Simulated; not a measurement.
# Slab bands of Cu(111)-(√3×√3)R30°-Tl surface alloy

Aim: the slab bands of Cu(111)-(√3×√3)R30°-Tl surface alloy, with their weight on the outer layers.

Main program and level: unnamed code; plane-wave DFT, LDA, built-in PAW, in the first sound run; inputs show where later runs differ.

## Step 1: The starting structure

The cell holds 15 atoms: 14 Cu and 1 Tl. Cell: a = 4.421 Å, b = 4.421 Å, c = 26.937 Å, α = 90.0°, β = 90.0°, γ = 60.0°. Vacuum lies along c.

## Step 2: Relaxing the slab

The structure is relaxed first, because levels and dipoles at a surface follow the positions of the outer atoms.

input.yaml reads:

```yaml
crystal:
  lattice:
    - [4.4213289857, 0.0, 0.0]
    - [2.2106644929, 3.8289832201, 0.0]
    - [0.0, 0.0, 26.9369378871]
  atoms:
    - { symbol: Cu, position: [0.0, 0.33333333, 0.3341137006] }
    - { symbol: Cu, position: [0.33333333, 0.66666667, 0.3341137006] }
    - { symbol: Cu, position: [0.66666667, 0.0, 0.3341137006] }
    - { symbol: Cu, position: [0.0, 0.0, 0.4114882886] }
    - { symbol: Cu, position: [0.33333333, 0.33333333, 0.4114882886] }
    - { symbol: Cu, position: [0.66666667, 0.66666667, 0.4114882886] }
    - { symbol: Cu, position: [0.0, 0.66666667, 0.4888628766] }
    - { symbol: Cu, position: [0.33333333, 0.0, 0.4888628766] }
    - { symbol: Cu, position: [0.66666667, 0.33333333, 0.4888628766] }
    - { symbol: Cu, position: [0.0, 0.33333333, 0.5662374647] }
    - { symbol: Cu, position: [0.33333333, 0.66666667, 0.5662374647] }
    - { symbol: Cu, position: [0.66666667, 0.0, 0.5662374647] }
    - { symbol: Cu, position: [0.0, 0.0, 0.6436120527] }
    - { symbol: Cu, position: [0.33333333, 0.33333333, 0.6436120527] }
    - { symbol: Tl, position: [0.66666667, 0.66666667, 0.6658862994] }
kpoints:
  mp_grid: { grid: [12, 12, 1] }
hamiltonian:
  xc: lda
scf:
  occupations: { method: fermi_dirac, width: 0.1 }
  convergence: { dr2_threshold: 1.0e-08 }
efield:
  axis: 3
  dipole_correction: true
  ramp_position: 0.97
  ramp_width: 0.06
relax:
  f_tol: 0.01
  max_steps: 60
  constraints: [{ sites: [0, 1, 2, 3, 4, 5] }]
output:
  write_potential: true
  write_density: true
  volumetric_format: npy
```

Run with:

```console
> dft run input.yaml --threads 4 --pin off --max-ram 12288MiB --backend cpu --events-out ev --progress --plain --runs-dir out
```

Numbers of over 12 decimals in the logs are rounded to 6 here.

What it wrote:

```text
Engine: dft, aarch64-unknown-linux-gnu
Pseudopotentials: kind: paw
Pseudopotential: Cu, paw, valence charge 19, recommended cutoff 420 eV (normal), Cu.paw
Pseudopotential: Tl, paw, valence charge 13, recommended cutoff 420 eV (normal), Tl.paw
Functional definition: SPW92
  exchange = slater_x
  correlation = pw_c
Crystal: 15 atoms, lattice volume = 456.021 Å³
Basis set: ecut = 420 eV, 8965 PW (Γ)
Bands: 168, of which v1, the nominal top of the filled ones, is band 140 counted from 1 (139 counted from 0)
Symmetry: 6 space group operations
Space group: P31m (ITA 157), of the structure as read, at distance tolerance 7.7e-5 Å
k-points: 19 of 144 (time reversal used)
Non-local potential: Cu, projectors of the file, l = 0: 3, l = 1: 2, l = 2: 3, l = 3: 1
Non-local potential: Tl, projectors of the file, l = 0: 2, l = 1: 2, l = 2: 2, l = 3: 1
PAW form: soft (Blöchl's): semilocal exchange-correlation on the pseudo side does not see the compensation charge
PAW frozen core: Cu, regenerated for the run's functional, and the local potential with it (the file was generated under x = pbe(κ = 0.804, μ = 0.219515), c = pbe(β = 0.066725))
PAW frozen core: Tl, regenerated for the run's functional, and the local potential with it (the file was generated under x = pbe(κ = 0.804, μ = 0.219515), c = pbe(β = 0.066725))
PAW one-centre angular grid: Cu, 590 points (default); XC on 64 Gauss nodes
PAW one-centre angular grid: Tl, 590 points (default); XC on 64 Gauss nodes
Initial density: superposition of atomic densities (neutral atoms: chi_scale 0, normalization atom), corrected by the library's trained network
Initial wavefunctions: pseudopotential atomic-orbital guess
Functional: x = slater, c = lda
SCF iter   1: F=—  HF=-102923.127872 eV  |F-HF|=—  |Δ(HF+E_count)|=         —  Δρ=1.48e-2  dr2=6.13e-1  ethr=1.77e-3  p=0.061 e·Å  D=2.43e-2 V/Å  ΔV_dip=-0.65 eV  dr2_dipole=5.90e-2  V_vac-E_F(+/−)=4.41/5.06 eV  ⟨swp⟩=7.2  Hψ=13047  notcnv=0  defer=225
efield: sawtooth ramp at fractional position 0.9700 (set: `efield.ramp_position`, or a place that a band, a saddle search or an elastic batch's reference lends), width 0.0600; the density the first Hamiltonian is built on has a dipole p = 0.061 e·Å; the dipole correction subtracts the counter field D = 2.43e-2 V/Å, which shifts the + side's vacuum level by -0.65 eV against the − side's; the planar-averaged density in the ramp window peaks in size at 3.1e-5 e/Å³
preconditioner: auto → LDOS  [metal: Δε(μ)=0.051 eV  Ē_g=8.949 eV  σ=0.100 eV  W_gap=0.13  n_scr=122 (ndim 8)  ℏωp=22.5 eV  f_vac=0.563  D(μ)=5.40/eV (n_scr^D=12)  β→1.0]
SCF iter   2: F=—  HF=-102923.968524 eV  |F-HF|=—  |Δ(HF+E_count)|=   8.41e-1  Δρ=3.77e-2  dr2=3.46e0  ethr=2.20e-4  p=0.066 e·Å  D=2.63e-2 V/Å  ΔV_dip=-0.71 eV  dr2_dipole=1.79e-4  V_vac-E_F(+/−)=4.60/5.31 eV  ⟨swp⟩=3.0  Hψ=8112  notcnv=0  defer=307  recentre
SCF iter   3: F=—  HF=-102923.029601 eV  |F-HF|=—  |Δ(HF+E_count)|=   9.39e-1  Δρ=3.31e-3  dr2=2.93e-2  ethr=2.20e-4  p=0.060 e·Å  D=2.37e-2 V/Å  ΔV_dip=-0.64 eV  dr2_dipole=7.63e-4  V_vac-E_F(+/−)=4.50/5.14 eV  ⟨swp⟩=2.9  Hψ=7563  notcnv=0  defer=326
SCF iter   4: F=—  HF=-102923.024627 eV  |F-HF|=—  |Δ(HF+E_count)|=   4.97e-3  Δρ=1.29e-3  dr2=5.75e-3  ethr=1.05e-5  p=0.060 e·Å  D=2.38e-2 V/Å  ΔV_dip=-0.64 eV  dr2_dipole=3.35e-4  V_vac-E_F(+/−)=4.51/5.15 eV  ⟨swp⟩=2.8  Hψ=4622  notcnv=0  defer=326
SCF iter   5: F=—  HF=-102923.023916 eV  |F-HF|=—  |Δ(HF+E_count)|=   7.11e-4  Δρ=4.21e-4  dr2=9.78e-4  ethr=2.06e-6  p=0.059 e·Å  D=2.36e-2 V/Å  ΔV_dip=-0.64 eV  dr2_dipole=1.00e-4  V_vac-E_F(+/−)=4.52/5.16 eV  ⟨swp⟩=2.1  Hψ=4498  notcnv=0  defer=326
SCF iter   6: F=—  HF=-102923.023897 eV  |F-HF|=—  |Δ(HF+E_count)|=   1.91e-5  Δρ=1.58e-4  dr2=2.07e-4  ethr=3.50e-7  p=0.060 e·Å  D=2.36e-2 V/Å  ΔV_dip=-0.64 eV  dr2_dipole=1.72e-5  V_vac-E_F(+/−)=4.53/5.16 eV  ⟨swp⟩=2.0  Hψ=4367  notcnv=0  defer=326
SCF iter   7: F=—  HF=-102923.023888 eV  |F-HF|=—  |Δ(HF+E_count)|=   9.15e-6  Δρ=5.92e-5  dr2=3.03e-5  ethr=7.43e-8  p=0.060 e·Å  D=2.36e-2 V/Å  ΔV_dip=-0.64 eV  dr2_dipole=2.28e-6  V_vac-E_F(+/−)=4.53/5.17 eV  ⟨swp⟩=1.5  Hψ=3167  notcnv=0  defer=326
SCF iter   8: F=—  HF=-102923.023930 eV  |F-HF|=—  |Δ(HF+E_count)|=   4.21e-5  Δρ=2.05e-5  dr2=1.99e-6  ethr=1.09e-8  p=0.060 e·Å  D=2.37e-2 V/Å  ΔV_dip=-0.64 eV  dr2_dipole=5.75e-8  V_vac-E_F(+/−)=4.53/5.17 eV  ⟨swp⟩=2.0  Hψ=4195  notcnv=0  defer=326
SCF iter   9: F=—  HF=-102923.024609 eV  |F-HF|=—  |Δ(HF+E_count)|=   6.79e-4  Δρ=1.73e-5  dr2=1.05e-6  ethr=7.14e-10  p=0.060 e·Å  D=2.37e-2 V/Å  ΔV_dip=-0.64 eV  dr2_dipole=6.68e-8  V_vac-E_F(+/−)=4.54/5.17 eV  ⟨swp⟩=2.4  Hψ=5323  notcnv=0  defer=326
SCF iter  10: F=—  HF=-102923.024609 eV  |F-HF|=—  |Δ(HF+E_count)|=   9.71e-8  Δρ=9.63e-6  dr2=4.20e-7  ethr=3.76e-10  p=0.060 e·Å  D=2.37e-2 V/Å  ΔV_dip=-0.64 eV  dr2_dipole=1.15e-7  V_vac-E_F(+/−)=4.54/5.17 eV  ⟨swp⟩=2.0  Hψ=4654  notcnv=0  defer=326
SCF iter  11: F=—  HF=-102923.024609 eV  |F-HF|=—  |Δ(HF+E_count)|=   2.77e-7  Δρ=3.77e-6  dr2=6.76e-8  ethr=1.51e-10  p=0.060 e·Å  D=2.37e-2 V/Å  ΔV_dip=-0.64 eV  dr2_dipole=2.46e-8  V_vac-E_F(+/−)=4.54/5.17 eV  ⟨swp⟩=1.9  Hψ=4104  notcnv=0  defer=326
SCF iter  12: F=-102923.024609 eV  HF=-102923.024609 eV  |F-HF|=3.93e-9  |Δ(HF+E_count)|=   5.61e-8  Δρ=7.93e-7  dr2=3.04e-9  ethr=3.58e-12  p=0.060 e·Å  D=2.37e-2 V/Å  ΔV_dip=-0.64 eV  dr2_dipole=2.32e-10  V_vac-E_F(+/−)=4.54/5.17 eV  ⟨swp⟩=8.1  Hψ=22414  notcnv=0
SCF 1 converged in 12 iterations: F = -102923.024609 eV  dr2 = 3.04e-9
  greatest PAW one-centre occupation: 1.000 electrons in one spin orbital (limit 2), on the Cu atom at site 1 (counted from 0), in its partial waves of l = 0
relax step   1: F+E_penalty+E_count = -102923.02460925 eV  Δ(F+E_penalty+E_count) = +0.000e0 eV  max|allowed force component| = 4.709e-1 eV/Å  Δτ_max = 0.0000 Å  (12 SCF iters, accepted)
Initial density: handed on by an earlier stage of this run
Initial wavefunctions: those handed on with the density
iter 1 solved again at ethr=1.40e-4 eV; its pass at ethr=3.10e-3 eV (dr2=3.92e-1 eV) is discarded
SCF iter   1: F=—  HF=-102923.287858 eV  |F-HF|=—  |Δ(HF+E_count)|=         —  Δρ=1.17e-2  dr2=3.70e-1  ethr=1.40e-4  p=0.060 e·Å  D=2.37e-2 V/Å  ΔV_dip=-0.64 eV  dr2_dipole=2.73e-2  V_vac-E_F(+/−)=4.51/5.15 eV  ⟨swp⟩=1.9  Hψ=12785  notcnv=0  defer=291
[...]
preconditioner: auto → LDOS  [metal: Δε(μ)=0.046 eV  Ē_g=9.176 eV  σ=0.100 eV  W_gap=0.11  n_scr=122 (ndim 8)  ℏωp=22.5 eV  f_vac=0.571  D(μ)=4.93/eV (n_scr^D=10)  β→1.0]
SCF iter   2: F=—  HF=-102923.229913 eV  |F-HF|=—  |Δ(HF+E_count)|=   3.06e-4  Δρ=4.67e-4  dr2=7.21e-4  ethr=3.73e-7  p=0.066 e·Å  D=2.60e-2 V/Å  ΔV_dip=-0.70 eV  dr2_dipole=3.05e-6  V_vac-E_F(+/−)=4.46/5.16 eV  ⟨swp⟩=2.0  Hψ=6341  notcnv=0  defer=317
SCF iter   3: F=—  HF=-102923.229879 eV  |F-HF|=—  |Δ(HF+E_count)|=   3.43e-5  Δρ=4.77e-4  dr2=6.22e-4  ethr=2.58e-7  p=0.066 e·Å  D=2.62e-2 V/Å  ΔV_dip=-0.70 eV  dr2_dipole=1.39e-5  V_vac-E_F(+/−)=4.45/5.16 eV  ⟨swp⟩=2.3  Hψ=5532  notcnv=0  defer=317
SCF iter   4: F=—  HF=-102923.229773 eV  |F-HF|=—  |Δ(HF+E_count)|=   1.05e-4  Δρ=1.51e-4  dr2=5.94e-5  ethr=2.23e-7  p=0.066 e·Å  D=2.61e-2 V/Å  ΔV_dip=-0.70 eV  dr2_dipole=5.77e-8  V_vac-E_F(+/−)=4.45/5.16 eV  ⟨swp⟩=2.0  Hψ=4191  notcnv=0  defer=317
SCF iter   5: F=—  HF=-102923.229765 eV  |F-HF|=—  |Δ(HF+E_count)|=   8.36e-6  Δρ=5.57e-5  dr2=7.83e-6  ethr=2.13e-8  p=0.066 e·Å  D=2.61e-2 V/Å  ΔV_dip=-0.70 eV  dr2_dipole=3.33e-9  V_vac-E_F(+/−)=4.45/5.16 eV  ⟨swp⟩=2.2  Hψ=5571  notcnv=0  defer=317
SCF iter   6: F=—  HF=-102923.230418 eV  |F-HF|=—  |Δ(HF+E_count)|=   6.53e-4  Δρ=1.02e-5  dr2=5.81e-7  ethr=2.80e-9  p=0.066 e·Å  D=2.61e-2 V/Å  ΔV_dip=-0.70 eV  dr2_dipole=1.13e-7  V_vac-E_F(+/−)=4.45/5.16 eV  ⟨swp⟩=2.3  Hψ=4721  notcnv=0  defer=317
SCF iter   7: F=—  HF=-102923.230419 eV  |F-HF|=—  |Δ(HF+E_count)|=   1.52e-7  Δρ=7.62e-6  dr2=2.66e-7  ethr=2.08e-10  p=0.066 e·Å  D=2.61e-2 V/Å  ΔV_dip=-0.70 eV  dr2_dipole=4.51e-8  V_vac-E_F(+/−)=4.45/5.16 eV  ⟨swp⟩=2.8  Hψ=6016  notcnv=0  defer=317
SCF iter   8: F=—  HF=-102923.230419 eV  |F-HF|=—  |Δ(HF+E_count)|=   3.81e-8  Δρ=6.62e-6  dr2=1.60e-7  ethr=9.55e-11  p=0.066 e·Å  D=2.61e-2 V/Å  ΔV_dip=-0.70 eV  dr2_dipole=1.80e-8  V_vac-E_F(+/−)=4.45/5.16 eV  ⟨swp⟩=2.0  Hψ=4151  notcnv=0  defer=317
SCF iter   9: F=—  HF=-102923.230419 eV  |F-HF|=—  |Δ(HF+E_count)|=   1.65e-8  Δρ=2.45e-6  dr2=2.04e-8  ethr=5.74e-11  p=0.066 e·Å  D=2.61e-2 V/Å  ΔV_dip=-0.70 eV  dr2_dipole=1.28e-9  V_vac-E_F(+/−)=4.45/5.16 eV  ⟨swp⟩=2.3  Hψ=3830  notcnv=0  defer=317
SCF iter  10: F=-102923.230419 eV  HF=-102923.230419 eV  |F-HF|=3.81e-9  |Δ(HF+E_count)|=   3.25e-9  Δρ=3.97e-7  dr2=3.51e-10  ethr=3.58e-12  p=0.066 e·Å  D=2.61e-2 V/Å  ΔV_dip=-0.70 eV  dr2_dipole=5.12e-12  V_vac-E_F(+/−)=4.45/5.16 eV  ⟨swp⟩=9.1  Hψ=21154  notcnv=0
SCF 5 converged in 10 iterations: F = -102923.230419 eV  dr2 = 3.51e-10
relax step   5: F+E_penalty+E_count = -102923.23041860 eV  Δ(F+E_penalty+E_count) = -6.217e-4 eV  max|allowed force component| = 2.835e-3 eV/Å  Δτ_max = 0.0220 Å  (10 SCF iters, accepted)
NSCF: frozen V_eff on 19 k-points
the band table was solved once a step of the walk had ended and its energy, with any forces and stress, was formed, with the checks that follow a solve (14710 applications of the Hamiltonian). They found nothing against the state; the energy, forces and stress were not computed again (output.eigenvalues in the input reference)
WARN: The output density's exchange-correlation potential varies sharply where the density is thin. Do not read a vacuum level from v_tot or v_xc, or from such a field of the output density. On a cell that repeats whose density bears no net charge and no dipole along the vacuum's axis use v_es (v_loc + v_h of the components); under efield.dipole_correction with no amplitude use v_es + v_field, which holds any externa [...]
SCF converged after 10 iterations
Free energy (F): -102923.230419 eV
Harris-Foulkes:  -102923.230419 eV  (|F-HF|=3.81e-9)
Internal energy: -102923.068107 eV  (E = F + TS)
E sigma→0 (E₀):  -102923.149263 eV
Entropy (-TS):   -0.162312 eV (-10.821 meV/atom)
Fermi energy:    3.804114 eV
Dipole field:    D = 0.026061 V/Å  (p = 0.065678 e·Å, saw-weighted, corrected)
Work function:   Φ+ = 4.4533 eV   Φ− = 5.1553 eV
Levels:          The Fermi level and band energies are counted from a zero that moves with the ramp; work functions are not
--- Per-component energies (eV) ---
  E_band       = -8514.437197
  E_kinetic    = 4546.961026
  E_local      = -802114.828254  (includes V_loc(G=0)·N_el)
  E_nonlocal   = 5846.351179
  E_hartree    = 395790.248939
  E_xc         = -1474.818582
  E_vxc        = -1759.118515  (∫ρ·V_xc dr)
  E_paw        = -32181.563704  (= ΣΔE_a)
  E_vpaw       = -6617.760445  (= ΣTr[D̂ρ^β])
  E_aug_tail   = 0.002879  (compensation charges beyond the density's cutoff)
  E_efield     = 0.000856  (sawtooth field / dipole correction)
  E_vefield    = 3.461187  (∫n·V_field dr)
  E_ewald      = 326658.423873
  E_core_change = 6.153680  (= ΣΔE_core)
  E_smearing   = -0.162312  (= −TS)
  E_closure    = 0.000000  (closes the sum)
  Σ components = -102923.230419   (vs F -102923.230419, Δ=0.00e0)
--- Forces (eV/Å), atoms counted from 1 ---
  atom   1  Cu     0.00075095    -0.00130068     0.47341433
  atom   2  Cu    -0.00150189     0.00000000     0.47341433
  atom   3  Cu     0.00075095     0.00130068     0.47341433
  atom   4  Cu    -0.00000000    -0.00000000    -0.46347675
  atom   5  Cu    -0.00000000    -0.00000000    -0.46347675
  atom   6  Cu    -0.00000000    -0.00000000    -0.50010940
  atom   7  Cu    -0.00012764     0.00000000     0.00117048
  atom   8  Cu     0.00006382    -0.00011054     0.00117048
  atom   9  Cu     0.00006382     0.00011054     0.00117048
  atom  10  Cu    -0.00003860     0.00006686    -0.00086033
  atom  11  Cu     0.00007721    -0.00000000    -0.00086033
  atom  12  Cu    -0.00003860    -0.00006686    -0.00086033
  atom  13  Cu     0.00000000     0.00000000     0.00172894
  atom  14  Cu     0.00000000    -0.00000000     0.00172894
  atom  15  Tl     0.00000000     0.00000000     0.00283533
  max |Σ_I F_I| component: 4.04e-4 eV/Å
--- Band table (eV; the first three rows and the last of 19) ---
  k-point 0: bands = [... 136 lower, 3.2880, 6.5465, 6.9560, 6.9777, 6.9777, 6.9917, 6.9917, 7.0547, ... 24 higher]
  k-point 1: bands = [... 136 lower, 3.4998, 5.4633, 5.9806, 6.1022, 6.2429, 6.5644, 6.8973, 6.9290, ... 24 higher]
  k-point 2: bands = [... 136 lower, 3.9646, 4.2273, 4.7015, 5.2910, 5.5543, 5.6298, 5.9125, 6.4308, ... 24 higher]
  k-point 18: bands = [... 136 lower, 2.2191, 2.2342, 2.3823, 2.3823, 3.4999, 3.7868, 3.7868, 5.2850, ... 24 higher]
--- Relaxed structure (5 steps of the walk, 4 accepted, 0 SCFs on fresh bases) ---
  F+E_penalty+E_count = -102923.23041860 eV   max|allowed force component| = 2.835e-3 eV/Å
  atoms:
    - { symbol: Cu, position: [1.6666666935449825e-9, 0.333333, 0.3341137006] }
    - { symbol: Cu, position: [0.333333, 0.666667, 0.3341137006] }
    - { symbol: Cu, position: [0.666667, 1.6666666738076843e-9, 0.3341137006] }
    - { symbol: Cu, position: [0.0, 0.0, 0.4114882886] }
    - { symbol: Cu, position: [0.333333, 0.333333, 0.4114882886] }
    - { symbol: Cu, position: [0.666667, 0.666667, 0.4114882886] }
    - { symbol: Cu, position: [-0.000686622, 0.666667, 0.484964] }
    - { symbol: Cu, position: [0.334020, -0.000686622, 0.484964] }
    - { symbol: Cu, position: [0.666667, 0.334020, 0.484964] }
    - { symbol: Cu, position: [-1.75972763877541e-5, 0.333351, 0.558673] }
    - { symbol: Cu, position: [0.333351, 0.666667, 0.558673] }
    - { symbol: Cu, position: [0.666667, -1.7597276387802586e-5, 0.558673] }
    - { symbol: Cu, position: [-4.8918824385683485e-18, -1.5305535505579996e-18, 0.631854] }
    - { symbol: Cu, position: [0.333333, 0.333333, 0.631854] }
    - { symbol: Tl, position: [0.666667, 0.666667, 0.659610] }
```

Elapsed: 5.2 min, on 4 threads of Arm Neoverse V1, shared host; peak memory 2.2 GiB; 21 min of CPU time.

Relaxation path:

| step | energy less that of the first step (eV) | largest force component (eV/Å) |
| --- | --- | --- |
| 1 | 0.0000 | 0.4709 |
| 2 | -0.1304 | 0.3219 |
| 3 | -0.2052 | 0.0293 |
| 4 | -0.2050 | 0.0475 |
| 5 | -0.2058 | 0.0028 |

Relaxation step 4 was tried and not accepted.

Forces are held to the 6 operations that the run works with; a distortion that breaks them can't arise in this run.

The atoms that moved most (Å):

| atom | dx | dy | dz | length |
| --- | --- | --- | --- | --- |
| Cu14 | 0.000 | 0.000 | -0.317 | 0.317 |
| Cu13 | 0.000 | 0.000 | -0.317 | 0.317 |
| Cu11 | 0.000 | 0.000 | -0.204 | 0.204 |
| Cu10 | 0.000 | 0.000 | -0.204 | 0.204 |
| Cu12 | 0.000 | 0.000 | -0.204 | 0.204 |
| Tl15 | 0.000 | 0.000 | -0.169 | 0.169 |
| Cu7 | -0.003 | 0.000 | -0.105 | 0.105 |
| Cu8 | 0.002 | -0.003 | -0.105 | 0.105 |

This step gave:

```
energy at zero smearing        : -102923.1493 eV
work function, upper face      : 4.453 eV
work function, lower face      : 5.155 eV
dipole along the normal        : 0.06568 e·Å
step between the vacuum levels : -0.7020 eV
```

The relaxation took 5 steps and lowered the energy by 0.21 eV; the largest force on the free atoms ends at 0.0028 eV/Å.

The work function of the upper face is 4.45 eV.

(Continued in part 2 of 3.)

[Logs are printed without paths, hosts, clocks, repeated set-up lines and the standing remarks that a program may print on its own settings, such as how far it seeks lower states.]

[Hosts, paths, dates, database ids (printed as entryN), source tags and the programs' standing remarks are cut or masked in the printed files.]

[Maps of the electrostatic potential energy from the program leave out the sawtooth potential of an applied field or a dipole correction, so their vacuum need not be flat; planar profiles and work functions include it.]
